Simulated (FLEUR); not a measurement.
# 1 ML Cr on Au(111), fcc site, 2 substrate layers: anisotropy, exchange couplings and Dzyaloshinskii–Moriya interaction by force theorems, part 3 of 3

Aim: the anisotropy, exchange couplings and Dzyaloshinskii–Moriya interaction of 1 ML Cr on Au(111), fcc site, 2 substrate layers from single passes in the potential of one collinear state.

FLEUR MaX-R8.1; LDA (VWN); all-electron FLAPW film, Dirac cores, scalar-relativistic bands.

So far, mean field temperature of kept pairs (K): step 7 (finite temperature) 1246.

## 9. A faulty input

A slip in the input shows what the program catches and what it lets pass.

Input file inp.xml:

```
<?xml version="1.0" encoding="UTF-8" standalone="no"?>
<fleurInput fleurInputVersion="0.39">
   <comment>
      CrAu2
   </comment>
   <calculationSetup>
      <cutoffs Kmax="3.6" Gmax="5.0" GmaxXC="5.0" numbands="0"/>
      <scfLoop itmax="50" minDistance="0.00002" maxIterBroyd="15" imix="Anderson" alpha="0.03" precondParam="0.0" spinf="2.0" sdNocoIR="T"/>
      <coreElectrons ctail="T" frcor="F" kcrel="0" coretail_lmax="0"/>
      <xcFunctional name="vwn" relativisticCorrections="F"/>
      <magnetism jspins="2"/>
      <soc l_soc="F" theta="0.0" phi="0.0" spav="F"/>
      <expertModes spex="0" secvar="F"/>
      <geometryOptimization l_f="F" forcealpha="1.0" forcemix="BFGS" epsdisp="0.00001" epsforce="0.00001"/>
      <ldaU l_linMix="F" mixParam="0.05" spinf="1.0"/>
   </calculationSetup>
   <cell>
      <bzIntegration valenceElectrons="48.0" mode="hist" fermiSmearingEnergy="0.00110248">
         <kPointListSelection listName="default-1"/>
         <xi:include xmlns:xi="http://www.w3.org/2001/XInclude" href="kpts.xml"> </xi:include>
      </bzIntegration>
      <xi:include xmlns:xi="http://www.w3.org/2001/XInclude" href="sym.xml"> </xi:include>
      <filmLattice scale="1.0" dVac="14.19" dTilda="16.69">
         <bravaisMatrixFilm>
            <row-1>    5.4384898823775831    -0.0000004318780085</row-1>
            <row-2>   -2.7192445671741967     4.7098706122907270</row-2>
         </bravaisMatrixFilm>
         <vacuumEnergyParameters vacuum="1" spinUp="-.25" spinDown="-.25"/>
         <vacuumEnergyParameters vacuum="2" spinUp="-.25" spinDown="-.25"/>
      </filmLattice>
   </cell>
   <atomSpecies>
      <species name="Gold (Au)" element="Au" atomicNumber="79">
         <mtSphere radius="2.44" gridPoints="807" logIncrement="0.017"/>
         <atomicCutoffs lmax="10" lnonsphr="8"/>
         <electronConfig flipSpins="F">
            <coreConfig>(1s1/2) (2s1/2) (2p1/2) (2p3/2) (3s1/2) (3p1/2) (3p3/2) (4s1/2) (3d3/2) (3d5/2) (4p1/2) (4p3/2) (5s1/2) (4d3/2) (4d5/2) (4f5/2) (4f7/2)</coreConfig>
            <valenceConfig>(5p1/2) (5p3/2) (6s1/2) (5d3/2) (5d5/2)</valenceConfig>
            <stateOccupation state="(6s1/2)" spinUp="0.500000" spinDown="0.500000"/>
         </electronConfig>
         <energyParameters s="6" p="6" d="5" f="5"/>
         <lo type="SCLO" l="1" n="5" eDeriv="0"/>
      </species>
      <species name="Chromium (2.501" element="Cr" atomicNumber="24">
         <mtSphere radius="2.44" gridPoints="807" logIncrement="0.015"/>
         <atomicCutoffs lmax="10" lnonsphr="8"/>
         <electronConfig flipSpins="F">
            <coreConfig>(1s1/2) (2s1/2) (2p1/2) (2p3/2)</coreConfig>
            <valenceConfig>(3s1/2) (3p1/2) (3p3/2) (4s1/2) (3d3/2) (3d5/2)</valenceConfig>
            <stateOccupation state="(4s1/2)" spinUp="0.5" spinDown="0.5"/>
            <stateOccupation state="(3d3/2)" spinUp="1.0" spinDown="1.0"/>
            <stateOccupation state="(3d5/2)" spinUp="2.7505" spinDown="0.2495"/>
         </electronConfig>
         <energyParameters s="4" p="4" d="3" f="4"/>
         <lo type="SCLO" l="0" n="3" eDeriv="0"/>
         <lo type="SCLO" l="1" n="3" eDeriv="0"/>
      </species>
   </atomSpecies>
   <atomGroups>
      <atomGroup species="Gold (Au)">
         <filmPos label="                   1">.0000000000 .0000000000 -4.2537924843</filmPos>
         <force calculate="T" relaxXYZ="TTT"/>
      </atomGroup>
      <atomGroup species="Gold (Au)">
         <filmPos label="                   2">-1.000/3.000 1.000/3.000 .1867412908</filmPos>
         <force calculate="T" relaxXYZ="TTT"/>
      </atomGroup>
      <atomGroup species="Chromium (2.501">
         <filmPos label="                   3">1.000/3.000 -1.000/3.000 4.2537924843</filmPos>
         <force calculate="T" relaxXYZ="TTT"/>
      </atomGroup>
   </atomGroups>
   <output dos="F" band="F" slice="F">
      <bandDOS minEnergy="-.5*Htr" maxEnergy="0.5*Htr" sigma="0.015" storeEVData="T"/>
      <plotting iplot="0" polar="F">
         <plot TwoD="T" vec1="  1.0  0.0  0.0" vec2="  0.0  1.0  0.0" vec3="  0.0  0.0  1.0" zero="  0.0  0.0 -0.5" file="plot"/>
      </plotting>
      <moessbauerParams electricFieldGradient="F" isomerShift="F" coreHyperfine="F" valenceHyperfine="F"/>
   </output>
</fleurInput>
```

Input file crystal.txt:

```
CrAu2
&input film=T cartesian=F /
2.87792490752  -0.00000022854  0.00000000000
-1.43896225584  2.49235619436  0.00000000000
0.00000000000  0.00000000000  1.00000000000
1.8897261246
1.0 1.0 1.0

3
79 0.00000000000  0.00000000000  -4.25379248435
79 0.66666666667  0.33333333333  0.18674129077
24 0.33333333333  0.66666666667  4.25379248435 : 2.501

&kpt div1=12 div2=12 div3=1 gamma=T /
```

Command:

```sh
$ OMP_NUM_THREADS=1 inpgen -f crystal.txt > inpgen.log  # inp.xml is then edited as shown
$ OMP_NUM_THREADS=1 mpirun -n 4 fleur_MPI > fleur.log
```

What it wrote:

```text
[banner, memory and clock lines left out]
Welcome to FLEUR        (www.flapw.de)
      MaX-Release 8.1          (www.max-centre.eu)

 ========== k-point set info ==========
 Selected k-point list: default-1
 k-point list type: mesh
 0 x 0 x 0
 Number of k points: 20

 ------------Calculation Setup---------------------------
 Number of PE/node        :            4
 Number of OMP-threads    :            1
 k-points in parallel     :            4
 pe's per k-point         :            1
 No of k-point loops      :            5
 Eigenvalue solver        :       lapack
 Number of basis functions:          365
 Approximate size of matrices (H+S) per k-point:         0.004 GB
 Error for k-point            2
 Error for k-point            3
 Error for k-point            1
 Error for k-point            4
**************FLEUR-Error*****************
Error message: Diagonalization via LAPACK failed(zhegvx/dsygvx)
Error number: 523
Error from PE:0/4
Other PEs with error messages:
     1-Diagonalization via LAPACK failed(zhegvx/dsygvx)
     2-Diagonalization via LAPACK failed(zhegvx/dsygvx)
     3-Diagonalization via LAPACK failed(zhegvx/dsygvx)
*****************************************

Memory (rank 0): 0.064 GB (peak 0.063 GB)
```

Elapsed: 3.1 s, on 4 MPI ranks of Arm Neoverse V1, shared host; peak memory 0.24 GiB.

The input passed the program's checks, and the first cycle failed.

The program's message: “Diagonalization via LAPACK failed(zhegvx/dsygvx)”

The fault in the input: a density cutoff under twice Kmax.

The density holds products of basis functions, so Gmax must be at least twice Kmax; three times is usual.

## 10. Summary of results

- reference state, unstable against spirals: ferromagnetic
- largest sphere moment: 3.41 μB
- easy direction of those tried: not resolved
- energy along x less z, force theorem: -0.0342 meV a primitive cell
- J, nearest shell (E = −Σ J e·e, ordered pairs): -62.1 meV
- ordering temperature, mean field: 1246 K
- heat-capacity peak in Monte Carlo, interpolated: 259 K
- largest chiral energy (length of the three axes' vector): 1.85 meV a cell
- chiral energy over |q| at the smallest q, (0.546, 0.315, 0) 1/Å: 2.93 meV Å a cell, for the axis (0.5, -0.87, 0)

What this shows: The lowest directions differ by less than these runs resolve; shape anisotropy is not included. The difference for the second direction goes from -1.2 meV (mesh 16×16×1, 74 states after the program raised numbands, 3.8 min of CPU time) to -0.034 meV (mesh 26×26×1, 132 states, 17 min), so it is not converged. It belongs to the typed state, which is not the lowest. A rotation at q = (0.333, 0.333, 0) lowers the energy, so by its own couplings the state is not the lowest. The couplings rotate rigid moments in a frozen potential; induced moments turn with the spiral and are folded in. Far couplings hang on the mesh, in metals near ones too. Monte Carlo puts the peak at 0.21 of the mean-field temperature; besides fluctuations, rival orders and the fit of the order to the finite box enter that ratio. On cooling the model does not settle into the pattern of the DFT state; its strongest order lies at q = (0, 0.5, 0). Isotropic couplings in two dimensions do not order above 0 K (Mermin–Wagner): the mean-field value is only a scale of the couplings, and the Monte Carlo peak marks a crossover of the finite box. Rows at the zone's boundary need not be chiral and are not counted. At the smallest wavevector the energy changes sign with q, so one sense of rotation is favoured there. One point gives no true slope, and the favoured sense can change along the path. Signs follow the program's convention and were not checked against another code. At that wavevector the atoms with little moment give -2.32 meV of the -1.60 meV for the rotation axis y; single atoms give up to 3.20 meV, and the mesh was not tested. The state was typed, and no other order was converged beside it, so it need not be the ground state. A substrate of 2 unrelaxed layers is a model; thickness and relaxation can move these numbers.

[Logs and program files are shortened in this print: banners, set-up blocks, solver, clock and traceback lines can be left out without a mark of their own.]

[Logs are printed without paths, hosts, clocks, repeated set-up lines and the standing remarks that a program may print on its own settings, such as how far it seeks lower states.]

[Hosts, paths, dates, database ids (printed as entryN), source tags and the programs' standing remarks are cut or masked in the printed files.]

[Where a cell is said to come from a database of computed structures, the database is the Materials Project.]
